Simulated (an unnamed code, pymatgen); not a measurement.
## What does Be3Si2 look like in a diffractometer?

```cif
data_sample
_cell_length_a 3.83222
_cell_length_b 3.83222
_cell_length_c 4.51119
_cell_angle_alpha 90.0000
_cell_angle_beta 90.0000
_cell_angle_gamma 120.0000
_space_group_name_H-M_alt 'P-6m2'
_space_group_IT_number 187
loop_
_space_group_symop_operation_xyz
  'x,y,z'
  '-x+y,-x,-z'
  '-y,x-y,z'
  'x,y,-z'
  '-x+y,-x,z'
  '-y,x-y,-z'
  '-y,-x,-z'
  'x,x-y,z'
  '-x+y,y,-z'
  '-y,-x,z'
  'x,x-y,-z'
  '-x+y,y,z'
loop_
_atom_site_label
_atom_site_type_symbol
_atom_site_fract_x
_atom_site_fract_y
_atom_site_fract_z
_atom_site_occupancy
  Si1 Si 0.000000 0.000000 0.000000 1
  Si2 Si 0.333333 0.666667 0.500000 1
  Be1 Be 0.333333 0.666667 0.000000 1
  Be2 Be 0.666667 0.333333 0.25616 1
```

The structure is made up (other elements in a known structure type) and was relaxed with DFT (PBEsol) in that symmetry; it need not be stable.

Give the powder pattern for neutrons of λ = 1.622 Å, 2θ from 10° to 80° (lines of intensity 1 or more; isotropic B of 1.02 Å² (Si) and 1.55 Å² (Be)).

| 2θ (°) | d (Å) | I | hkl |
| --- | --- | --- | --- |
| 20.713 | 4.5112 | 9.1 | 001 |
| 28.289 | 3.3188 | 28.5 | 100 |
| 35.320 | 2.6733 | 7.3 | 101 |
| 50.080 | 1.9161 | 89.0 | 110 |
| 51.536 | 1.8655 | 100.0 | 102 |
| 54.755 | 1.7636 | 7.5 | 111 |
| 58.514 | 1.6594 | 6.3 | 200 |
| 62.765 | 1.5574 | 2.3 | 201 |
| 65.275 | 1.5037 | 1.6 | 003 |
| 74.708 | 1.3366 | 47.7 | 202 |

The strongest lines are 102 at 51.54°, 110 at 50.08° and 202 at 74.71°. These are simulated lines (pymatgen; kinematic powder neutron diffraction, constant wavelength, bound coherent scattering lengths of natural elements, Lorentz factor 1/(sin² θ cos θ), nuclear scattering alone).

Intensity goes as |F|² × multiplicity × Lorentz factor, with F = Σ b exp(−B s²) × Σ exp 2πi(hx + ky + lz) over the elements, s = sin θ/λ (b in fm):

| hkl | s (Å⁻¹) | Si: b·T × phase sum | Be: b·T × phase sum | abs F | m | L | I |
| --- | --- | --- | --- | --- | --- | --- | --- |
| 102 | 0.268 | 3.86 × (0.50+0.87i) | 6.97 × (0.50+2.59i) | 22.1 | 12 | 5.9 | 100.0 |
| 100 | 0.151 | 4.05 × (0.50+0.87i) | 7.52 × (-1.50-0.87i) | 9.7 | 6 | 17.3 | 28.5 |
| 111 | 0.284 | 3.82 × (0.00) | 6.88 × (0.92) | 6.3 | 12 | 5.3 | 7.5 |

For 102, |F| is 77 % of what all atoms in phase would give; for 111 it is 22 %.

Run times and hardware (Be3Si2), all on 4 threads of Arm Neoverse V1, shared host:

| program | run | level | atoms | k-mesh | cutoff | wall time |
| --- | --- | --- | --- | --- | --- | --- |
| pymatgen | neutron powder pattern | – | – | – | – | 1.4 s |
| unnamed code | cell relaxation | PBEsol | 5 | 8×8×6 | 420 eV | 4.4 s |

[Logs are printed without paths, hosts, clocks, repeated set-up lines and the standing remarks that a program may print on its own settings, such as how far it seeks lower states.]

[A formula made up here can match a known compound.]
